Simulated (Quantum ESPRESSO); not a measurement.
# 1T-MgI2, 1 layer: solver and mixing choices, part 2 of 3

Aim: which eigensolver and mixing brings 1T-MgI2, 1 layer to self-consistency fastest, and whether the result stays the same.

Quantum ESPRESSO 7.5; plane-wave DFT, PBE, GBRV ultrasoft pseudopotentials.

So far. Step 2 (Ground state: david, local-TF mixing, beta 0.4, history …): Inside the slab this potential holds the local part of the pseudopotentials, which can be repulsive at the nuclei; only its value in the vacuum has a meaning of its own. Step 3 (Self-consistent run: david, plain mixing, beta 0.4 …): Counted from each run's own zero (the valence top), the vacuum level differs from the first run's by +0 meV.

## (4) Ground state: david, plain mixing, beta 0.7, history 8

Contents of c2.in:

```
&control
  prefix = 'c2'
  outdir = './out'
  pseudo_dir = './pseudo'
  calculation = 'scf'
  tprnfor = .true.
/
&system
  ibrav = 0
  nat = 3
  ntyp = 2
  ecutwfc = 40
  ecutrho = 200
  occupations = 'smearing'
  smearing = 'fd'
  degauss = 0.004
  assume_isolated = 'esm'
  esm_bc = 'bc1'
/
&electrons
  conv_thr = 1e-07
  mixing_beta = 0.7
  electron_maxstep = 80
  mixing_mode = 'plain'
  diagonalization = 'david'
  mixing_ndim = 8
/
ATOMIC_SPECIES
  I   126.9045  i_pbe_v1.uspp.F.UPF
  Mg  24.3050  mg_pbe_v1.4.uspp.F.UPF
CELL_PARAMETERS angstrom
  4.20000000000000 0.00000000000000 0.00000000000000
  -2.10000000000000 3.63730669589464 0.00000000000000
  0.00000000000000 0.00000000000000 19.59210358589312
ATOMIC_POSITIONS crystal
  I   0.666666666667 0.333333333333 -0.066151742577
  Mg  0.000000000000 0.000000000000 0.000000000000
  I   0.333333333333 0.666666666667 0.066151742577
K_POINTS automatic
  6 6 1 0 0 0
```

Started as:

```sh
$ OMP_NUM_THREADS=1 mpirun -n 4 pw.x -nk 2 -in c2.in > c2.out
```

Output:

```text
[banner, memory and clock lines left out]
Program PWSCF v.7.5 starts
[...]
Message from routine setup:
[...]
number of electrons       =        24.00
     number of Kohn-Sham states=           16
     kinetic-energy cutoff     =      40.0000  Ry
     charge density cutoff     =     200.0000  Ry
[...]
number of k points=     7  Fermi-Dirac smearing, width (Ry)=  0.0040
[...]
Dense  grid:    96425 G-vectors     FFT dimensions: (  36,  36, 180)
[...]
negative rho (up, down):  5.597E-04 0.000E+00
     Starting wfcs are   13 randomized atomic wfcs +    3 random wfcs
[...]
negative rho (up, down):  1.838E-04 0.000E+00
[...]
estimated scf accuracy    <       0.06958234 Ry
[...]
negative rho (up, down):  1.029E-04 0.000E+00
[...]
estimated scf accuracy    <       0.00426723 Ry
[...]
negative rho (up, down):  9.798E-05 0.000E+00
[...]
estimated scf accuracy    <       0.00172106 Ry
[...]
negative rho (up, down):  1.090E-04 0.000E+00
[...]
estimated scf accuracy    <       0.00011266 Ry
[...]
negative rho (up, down):  1.065E-04 0.000E+00
[...]
estimated scf accuracy    <       0.00013982 Ry
[...]
negative rho (up, down):  1.059E-04 0.000E+00
[...]
estimated scf accuracy    <       0.00004306 Ry
[...]
negative rho (up, down):  1.058E-04 0.000E+00
[...]
estimated scf accuracy    <       0.00001126 Ry
[...]
negative rho (up, down):  1.066E-04 0.000E+00
[...]
estimated scf accuracy    <       0.00000469 Ry
[...]
negative rho (up, down):  1.064E-04 0.000E+00
[...]
estimated scf accuracy    <       0.00000102 Ry
[...]
negative rho (up, down):  1.064E-04 0.000E+00
[...]
the Fermi energy is    -4.2233 ev
!    total energy              =    -256.79892001 Ry
     estimated scf accuracy    <       0.00000002 Ry
     smearing contrib. (-TS)   =      -0.00000000 Ry
     internal energy E=F+TS    =    -256.79892001 Ry
[...]
one-electron contribution =     222.00757859 Ry
     hartree contribution      =    -115.53733784 Ry
     xc contribution           =    -114.00540232 Ry
     ewald contribution        =    -249.26375844 Ry
     convergence has been achieved in  10 iterations
     negative rho (up, down):  1.064E-04 0.000E+00
[...]
Total force =     0.132687     Total SCF correction =     0.000006
[...]
```

Run time: 15 s. Hardware: 4 MPI ranks of Intel Xeon Platinum 8259CL at 2.50GHz (Skylake/Cascade Lake), shared host; peak memory 0.49 GiB.

Read from the output:

```
Fermi energy                                                   : -4.223 eV
valence top, on the run's zero                                 : -6.284 eV
conduction bottom, on the run's zero                           : -2.742 eV
vacuum line at the lower end of the cell, over the valence top : 6.284 eV
vacuum line at the upper end of the cell, over the valence top : 6.284 eV
```

The program's own clock; routines nest. Time by routine:

| routine | wall time (s) | calls |
| --- | --- | --- |
| PWSCF | 14.62 | 1 |
| electrons | 12.67 | 1 |
| c_bands | 6.4 | 11 |
| cegterg | 5.81 | 44 |
| h_psi | 4.1 | 545 |
| sum_band | 3.36 | 11 |
| vloc_psi | 3.23 | 545 |
| fftw | 2.92 | 6966 |
| newd | 2.32 | 11 |
| init_run | 1.33 | 1 |
| v_of_rho | 0.69 | 11 |
| hinit0 | 0.64 | 1 |
| calbec | 0.56 | 605 |
| fft | 0.51 | 153 |

Counted from each run's own zero (the valence top), the vacuum level differs from the first run's by -1 meV.

## (5) SCF with pw.x: david, TF mixing, beta 0.4, history 8

c3.in, as its differences from the input of step 4:

```diff
@@ -1,3 +1,3 @@
 &control
-  prefix = 'c2'
+  prefix = 'c3'
   outdir = './out'
@@ -21,5 +21,5 @@
   conv_thr = 1e-07
-  mixing_beta = 0.7
+  mixing_beta = 0.4
   electron_maxstep = 80
-  mixing_mode = 'plain'
+  mixing_mode = 'TF'
   diagonalization = 'david'
```

Started as:

```sh
$ OMP_NUM_THREADS=1 mpirun -n 4 pw.x -nk 2 -in c3.in > c3.out
```

Output:

```text
[banner, memory and clock lines left out]
Program PWSCF v.7.5 starts
[...]
Message from routine setup:
[...]
number of electrons       =        24.00
     number of Kohn-Sham states=           16
     kinetic-energy cutoff     =      40.0000  Ry
     charge density cutoff     =     200.0000  Ry
[...]
number of k points=     7  Fermi-Dirac smearing, width (Ry)=  0.0040
[...]
Dense  grid:    96425 G-vectors     FFT dimensions: (  36,  36, 180)
[...]
negative rho (up, down):  5.597E-04 0.000E+00
     Starting wfcs are   13 randomized atomic wfcs +    3 random wfcs
[...]
negative rho (up, down):  3.423E-04 0.000E+00
[...]
estimated scf accuracy    <       0.06958234 Ry
[...]
negative rho (up, down):  2.067E-04 0.000E+00
[...]
estimated scf accuracy    <       0.03130254 Ry
[...]
negative rho (up, down):  1.462E-04 0.000E+00
[...]
estimated scf accuracy    <       0.00206581 Ry
[...]
negative rho (up, down):  1.084E-04 0.000E+00
[...]
estimated scf accuracy    <       0.00099648 Ry
[...]
negative rho (up, down):  9.143E-05 0.000E+00
[...]
estimated scf accuracy    <       0.00016442 Ry
[...]
negative rho (up, down):  8.157E-05 0.000E+00
[...]
estimated scf accuracy    <       0.00000841 Ry
[...]
negative rho (up, down):  7.273E-05 0.000E+00
[...]
estimated scf accuracy    <       0.00000450 Ry
[...]
negative rho (up, down):  6.707E-05 0.000E+00
[...]
estimated scf accuracy    <       0.00000181 Ry
[...]
negative rho (up, down):  5.986E-05 0.000E+00
[...]
estimated scf accuracy    <       0.00000286 Ry
[...]
negative rho (up, down):  5.803E-05 0.000E+00
[...]
estimated scf accuracy    <       0.00000191 Ry
[...]
negative rho (up, down):  5.290E-05 0.000E+00
[...]
estimated scf accuracy    <       0.00000164 Ry
[...]
negative rho (up, down):  4.686E-05 0.000E+00
[...]
estimated scf accuracy    <       0.00000015 Ry
[...]
negative rho (up, down):  4.148E-05 0.000E+00
[...]
estimated scf accuracy    <       0.00000075 Ry
[...]
negative rho (up, down):  3.615E-05 0.000E+00
[...]
estimated scf accuracy    <       0.00000013 Ry
[...]
negative rho (up, down):  3.179E-05 0.000E+00
[...]
estimated scf accuracy    <       0.00000018 Ry
[...]
negative rho (up, down):  1.065E-04 0.000E+00
[...]
the Fermi energy is    -4.2294 ev
!    total energy              =    -256.79892009 Ry
     estimated scf accuracy    <       0.00000005 Ry
     smearing contrib. (-TS)   =      -0.00000000 Ry
     internal energy E=F+TS    =    -256.79892009 Ry
[...]
one-electron contribution =     222.00664956 Ry
     hartree contribution      =    -115.53646170 Ry
     xc contribution           =    -114.00534952 Ry
     ewald contribution        =    -249.26375844 Ry
     convergence has been achieved in  16 iterations
     negative rho (up, down):  1.065E-04 0.000E+00
[...]
Total force =     0.132615     Total SCF correction =     0.000082
[...]
```

The job ended after 22 s (4 MPI ranks; peak memory 0.63 GiB).

This step gave:

| Item | Value |
| --- | --- |
| Fermi energy | -4.229 eV |
| valence top, on the run's zero | -6.291 eV |
| conduction bottom, on the run's zero | -2.749 eV |
| gap by band count | 3.542 eV |
| vacuum line at the lower end of the cell, over the valence top | 6.291 eV |
| vacuum line at the upper end of the cell, over the valence top | 6.291 eV |

The program's own clock; routines nest. Time by routine:

| routine | wall time (s) | calls |
| --- | --- | --- |
| PWSCF | 20.79 | 1 |
| electrons | 18.77 | 1 |
| c_bands | 8.81 | 17 |
| cegterg | 7.78 | 68 |
| h_psi | 5.56 | 676 |
| sum_band | 5.1 | 17 |
| vloc_psi | 4.43 | 676 |
| fftw | 4.09 | 9562 |
| newd | 3.77 | 17 |
| init_run | 1.37 | 1 |
| v_of_rho | 1.06 | 17 |
| calbec | 0.75 | 760 |
| fft | 0.7 | 231 |
| hinit0 | 0.65 | 1 |

Counted from each run's own zero (the valence top), the vacuum level differs from the first run's by +6 meV.

## (6) Ground state: david, local-TF mixing, beta 0.7, history 8

c4.in, as its differences from the input of step 5:

```diff
@@ -1,3 +1,3 @@
 &control
-  prefix = 'c3'
+  prefix = 'c4'
   outdir = './out'
@@ -21,5 +21,5 @@
   conv_thr = 1e-07
-  mixing_beta = 0.4
+  mixing_beta = 0.7
   electron_maxstep = 80
-  mixing_mode = 'TF'
+  mixing_mode = 'local-TF'
   diagonalization = 'david'
```

Started as:

```sh
$ OMP_NUM_THREADS=1 mpirun -n 4 pw.x -nk 2 -in c4.in > c4.out
```

Output:

```text
[banner, memory and clock lines left out]
Program PWSCF v.7.5 starts
[...]
Message from routine setup:
[...]
number of electrons       =        24.00
     number of Kohn-Sham states=           16
     kinetic-energy cutoff     =      40.0000  Ry
     charge density cutoff     =     200.0000  Ry
[...]
number of k points=     7  Fermi-Dirac smearing, width (Ry)=  0.0040
[...]
Dense  grid:    96425 G-vectors     FFT dimensions: (  36,  36, 180)
[...]
negative rho (up, down):  5.597E-04 0.000E+00
     Starting wfcs are   13 randomized atomic wfcs +    3 random wfcs
[...]
negative rho (up, down):  6.831E-05 0.000E+00
[...]
estimated scf accuracy    <       0.06958234 Ry
[...]
negative rho (up, down):  6.407E-06 0.000E+00
[...]
estimated scf accuracy    <       0.03034239 Ry
[...]
negative rho (up, down):  8.296E-05 0.000E+00
[...]
estimated scf accuracy    <       0.00201843 Ry
[...]
negative rho (up, down):  5.281E-04 0.000E+00
[...]
estimated scf accuracy    <       0.00111928 Ry
[...]
negative rho (up, down):  7.150E-04 0.000E+00
[...]
estimated scf accuracy    <       0.00011267 Ry
[...]
negative rho (up, down):  5.952E-04 0.000E+00
[...]
estimated scf accuracy    <       0.00012280 Ry
[...]
negative rho (up, down):  3.789E-04 0.000E+00
[...]
estimated scf accuracy    <       0.00002435 Ry
[...]
negative rho (up, down):  3.563E-04 0.000E+00
[...]
estimated scf accuracy    <       0.00002498 Ry
[...]
negative rho (up, down):  2.263E-04 0.000E+00
[...]
estimated scf accuracy    <       0.00000636 Ry
[...]
negative rho (up, down):  1.606E-04 0.000E+00
[...]
estimated scf accuracy    <       0.00000141 Ry
[...]
negative rho (up, down):  1.067E-04 0.000E+00
[...]
the Fermi energy is    -4.2207 ev
!    total energy              =    -256.79891992 Ry
     estimated scf accuracy    <       0.00000003 Ry
     smearing contrib. (-TS)   =      -0.00000000 Ry
     internal energy E=F+TS    =    -256.79891992 Ry
[...]
one-electron contribution =     222.01015937 Ry
     hartree contribution      =    -115.53976767 Ry
     xc contribution           =    -114.00555318 Ry
     ewald contribution        =    -249.26375844 Ry
     convergence has been achieved in  11 iterations
     negative rho (up, down):  1.067E-04 0.000E+00
[...]
Total force =     0.132906     Total SCF correction =     0.000112
[...]
```

Run time: 19 s. Hardware: 4 MPI ranks; peak memory 0.62 GiB.

Read from the output:

| Quantity | Value |
| --- | --- |
| Fermi energy | -4.221 eV |
| valence top, on the run's zero | -6.281 eV |
| conduction bottom, on the run's zero | -2.740 eV |
| gap by band count | 3.541 eV |
| vacuum line at the lower end of the cell, over the valence top | 6.281 eV |
| vacuum line at the upper end of the cell, over the valence top | 6.281 eV |

The program's own clock; routines nest. Time by routine:

| routine | wall time (s) | calls |
| --- | --- | --- |
| PWSCF | 18.32 | 1 |
| electrons | 16.33 | 1 |
| c_bands | 6.44 | 12 |
| cegterg | 5.83 | 48 |
| h_psi | 4.08 | 519 |
| sum_band | 3.69 | 12 |
| vloc_psi | 3.21 | 519 |
| mix_rho | 3.1 | 12 |
| fftw | 2.94 | 7112 |
| newd | 2.53 | 12 |
| ffts | 1.41 | 1254 |
| init_run | 1.35 | 1 |
| v_of_rho | 0.76 | 12 |
| hinit0 | 0.65 | 1 |

Counted from each run's own zero (the valence top), the vacuum level differs from the first run's by -4 meV.

## (7) SCF with pw.x: david, local-TF mixing, beta 0.2, history 8

c5.in, as its differences from the input of step 6:

```diff
@@ -1,3 +1,3 @@
 &control
-  prefix = 'c4'
+  prefix = 'c5'
   outdir = './out'
@@ -21,3 +21,3 @@
   conv_thr = 1e-07
-  mixing_beta = 0.7
+  mixing_beta = 0.2
   electron_maxstep = 80
```

Started as:

```sh
$ OMP_NUM_THREADS=1 mpirun -n 4 pw.x -nk 2 -in c5.in > c5.out
```

Output:

```text
[banner, memory and clock lines left out]
Program PWSCF v.7.5 starts
[...]
Message from routine setup:
[...]
number of electrons       =        24.00
     number of Kohn-Sham states=           16
     kinetic-energy cutoff     =      40.0000  Ry
     charge density cutoff     =     200.0000  Ry
[...]
number of k points=     7  Fermi-Dirac smearing, width (Ry)=  0.0040
[...]
Dense  grid:    96425 G-vectors     FFT dimensions: (  36,  36, 180)
[...]
negative rho (up, down):  5.597E-04 0.000E+00
     Starting wfcs are   13 randomized atomic wfcs +    3 random wfcs
[...]
negative rho (up, down):  3.847E-04 0.000E+00
[...]
estimated scf accuracy    <       0.06958234 Ry
[...]
negative rho (up, down):  7.404E-05 0.000E+00
[...]
estimated scf accuracy    <       0.05681167 Ry
[...]
negative rho (up, down):  5.508E-05 0.000E+00
[...]
estimated scf accuracy    <       0.00338735 Ry
[...]
negative rho (up, down):  6.484E-05 0.000E+00
[...]
estimated scf accuracy    <       0.00402186 Ry
[...]
negative rho (up, down):  1.030E-03 0.000E+00
[...]
estimated scf accuracy    <       0.00261529 Ry
[...]
negative rho (up, down):  1.248E-03 0.000E+00
[...]
estimated scf accuracy    <       0.00033804 Ry
[...]
negative rho (up, down):  1.188E-03 0.000E+00
[...]
estimated scf accuracy    <       0.00013399 Ry
[...]
negative rho (up, down):  1.387E-03 0.000E+00
[...]
estimated scf accuracy    <       0.00007263 Ry
[...]
negative rho (up, down):  1.364E-03 0.000E+00
[...]
estimated scf accuracy    <       0.00001349 Ry
[...]
negative rho (up, down):  1.298E-03 0.000E+00
[...]
estimated scf accuracy    <       0.00001165 Ry
[...]
negative rho (up, down):  6.729E-04 0.000E+00
[...]
estimated scf accuracy    <       0.00000998 Ry
[...]
negative rho (up, down):  4.068E-04 0.000E+00
[...]
estimated scf accuracy    <       0.00000205 Ry
[...]
negative rho (up, down):  3.034E-04 0.000E+00
[...]
estimated scf accuracy    <       0.00000442 Ry
[...]
negative rho (up, down):  8.812E-05 0.000E+00
[...]
estimated scf accuracy    <       0.00000078 Ry
[...]
negative rho (up, down):  1.106E-04 0.000E+00
[...]
estimated scf accuracy    <       0.00000044 Ry
[...]
negative rho (up, down):  1.396E-04 0.000E+00
[...]
estimated scf accuracy    <       0.00000011 Ry
[...]
negative rho (up, down):  1.065E-04 0.000E+00
[...]
the Fermi energy is    -4.2220 ev
!    total energy              =    -256.79892008 Ry
     estimated scf accuracy    <       0.00000005 Ry
     smearing contrib. (-TS)   =      -0.00000000 Ry
     internal energy E=F+TS    =    -256.79892008 Ry
[...]
one-electron contribution =     222.00927133 Ry
     hartree contribution      =    -115.53930471 Ry
     xc contribution           =    -114.00512826 Ry
     ewald contribution        =    -249.26375844 Ry
     convergence has been achieved in  17 iterations
     negative rho (up, down):  1.065E-04 0.000E+00
[...]
Total force =     0.132842     Total SCF correction =     0.000061
[...]
```

Run time: 26 s. Hardware: 4 MPI ranks; peak memory 0.64 GiB; 1.7 min of CPU time.

This step gave:

* Fermi energy: -4.222 eV
* valence top, on the run's zero: -6.283 eV
* conduction bottom, on the run's zero: -2.742 eV
* vacuum line at the lower end of the cell, over the valence top: 6.283 eV
* vacuum line at the upper end of the cell, over the valence top: 6.283 eV

The program's own clock; routines nest. Time by routine:

| routine | wall time (s) | calls |
| --- | --- | --- |
| PWSCF | 25.01 | 1 |
| electrons | 23.07 | 1 |
| c_bands | 8.02 | 18 |
| cegterg | 7.14 | 72 |
| sum_band | 5.47 | 18 |
| h_psi | 5.14 | 584 |
| mix_rho | 4.87 | 18 |
| vloc_psi | 4.05 | 584 |
| fftw | 3.76 | 9258 |
| newd | 3.72 | 18 |
| ffts | 1.97 | 2004 |
| init_run | 1.32 | 1 |
| v_of_rho | 1.14 | 18 |
| calbec | 0.73 | 672 |

Counted from each run's own zero (the valence top), the vacuum level differs from the first run's by -2 meV.

## (8) Ground state: david, local-TF mixing, beta 0.4, history 4

c6.in, as its differences from the input of step 7:

```diff
@@ -1,3 +1,3 @@
 &control
-  prefix = 'c5'
+  prefix = 'c6'
   outdir = './out'
@@ -21,3 +21,3 @@
   conv_thr = 1e-07
-  mixing_beta = 0.2
+  mixing_beta = 0.4
   electron_maxstep = 80
@@ -25,3 +25,3 @@
   diagonalization = 'david'
-  mixing_ndim = 8
+  mixing_ndim = 4
 /
```

Started as:

```sh
$ OMP_NUM_THREADS=1 mpirun -n 4 pw.x -nk 2 -in c6.in > c6.out
```

Output:

```text
[banner, memory and clock lines left out]
Program PWSCF v.7.5 starts
[...]
Message from routine setup:
[...]
number of electrons       =        24.00
     number of Kohn-Sham states=           16
     kinetic-energy cutoff     =      40.0000  Ry
     charge density cutoff     =     200.0000  Ry
[...]
number of k points=     7  Fermi-Dirac smearing, width (Ry)=  0.0040
[...]
Dense  grid:    96425 G-vectors     FFT dimensions: (  36,  36, 180)
[...]
negative rho (up, down):  5.597E-04 0.000E+00
     Starting wfcs are   13 randomized atomic wfcs +    3 random wfcs
[...]
negative rho (up, down):  2.315E-04 0.000E+00
[...]
estimated scf accuracy    <       0.06958234 Ry
[...]
negative rho (up, down):  1.687E-05 0.000E+00
[...]
estimated scf accuracy    <       0.04500564 Ry
[...]
negative rho (up, down):  3.365E-05 0.000E+00
[...]
estimated scf accuracy    <       0.00251178 Ry
[...]
negative rho (up, down):  3.880E-05 0.000E+00
[...]
estimated scf accuracy    <       0.00170981 Ry
[...]
negative rho (up, down):  2.236E-04 0.000E+00
[...]
estimated scf accuracy    <       0.00103151 Ry
[...]
negative rho (up, down):  2.315E-04 0.000E+00
[...]
estimated scf accuracy    <       0.00003300 Ry
[...]
negative rho (up, down):  2.200E-04 0.000E+00
[...]
estimated scf accuracy    <       0.00006346 Ry
[...]
negative rho (up, down):  2.378E-04 0.000E+00
[...]
estimated scf accuracy    <       0.00003121 Ry
[...]
negative rho (up, down):  2.247E-04 0.000E+00
[...]
estimated scf accuracy    <       0.00000324 Ry
[...]
negative rho (up, down):  1.813E-04 0.000E+00
[...]
estimated scf accuracy    <       0.00000122 Ry
[...]
negative rho (up, down):  1.770E-04 0.000E+00
[...]
estimated scf accuracy    <       0.00000205 Ry
[...]
negative rho (up, down):  1.432E-04 0.000E+00
[...]
estimated scf accuracy    <       0.00000025 Ry
[...]
negative rho (up, down):  1.370E-04 0.000E+00
[...]
estimated scf accuracy    <       0.00000164 Ry
[...]
negative rho (up, down):  1.066E-04 0.000E+00
[...]
the Fermi energy is    -4.2207 ev
!    total energy              =    -256.79892009 Ry
     estimated scf accuracy    <       0.00000006 Ry
     smearing contrib. (-TS)   =      -0.00000000 Ry
     internal energy E=F+TS    =    -256.79892009 Ry
[...]
one-electron contribution =     222.00938479 Ry
     hartree contribution      =    -115.53913482 Ry
     xc contribution           =    -114.00541162 Ry
     ewald contribution        =    -249.26375844 Ry
     convergence has been achieved in  14 iterations
     negative rho (up, down):  1.066E-04 0.000E+00
[...]
Total force =     0.132747     Total SCF correction =     0.000259
[...]
```

Run time: 23 s. Hardware: 4 MPI ranks; peak memory 0.51 GiB.

This step gave:

- Fermi energy: -4.221 eV
- conduction bottom, on the run's zero: -2.741 eV
- gap by band count: 3.542 eV

The program's own clock; routines nest. Time by routine:

| routine | wall time (s) | calls |
| --- | --- | --- |
| PWSCF | 22.57 | 1 |
| electrons | 20.54 | 1 |
| c_bands | 8.06 | 15 |
| cegterg | 7.07 | 60 |
| h_psi | 4.99 | 614 |
| sum_band | 4.49 | 15 |
| vloc_psi | 3.92 | 614 |
| mix_rho | 3.81 | 15 |
| fftw | 3.51 | 8860 |
| newd | 3.35 | 15 |
| ffts | 1.58 | 1629 |
| init_run | 1.39 | 1 |
| v_of_rho | 1.02 | 15 |
| calbec | 0.69 | 690 |

Counted from each run's own zero (the valence top), the vacuum level differs from the first run's by -2 meV.

(Continued in part 3 of 3.)

[Logs are printed without paths, hosts, clocks, repeated set-up lines and the standing remarks that a program may print on its own settings, such as how far it seeks lower states.]

[Hosts, paths, dates, database ids (printed as entryN), source tags and the programs' standing remarks are cut or masked in the printed files.]

[Maps of the electrostatic potential energy from the unnamed code leave out the sawtooth potential of an applied field or a dipole correction, so their vacuum need not be flat; planar profiles and work functions include it.]
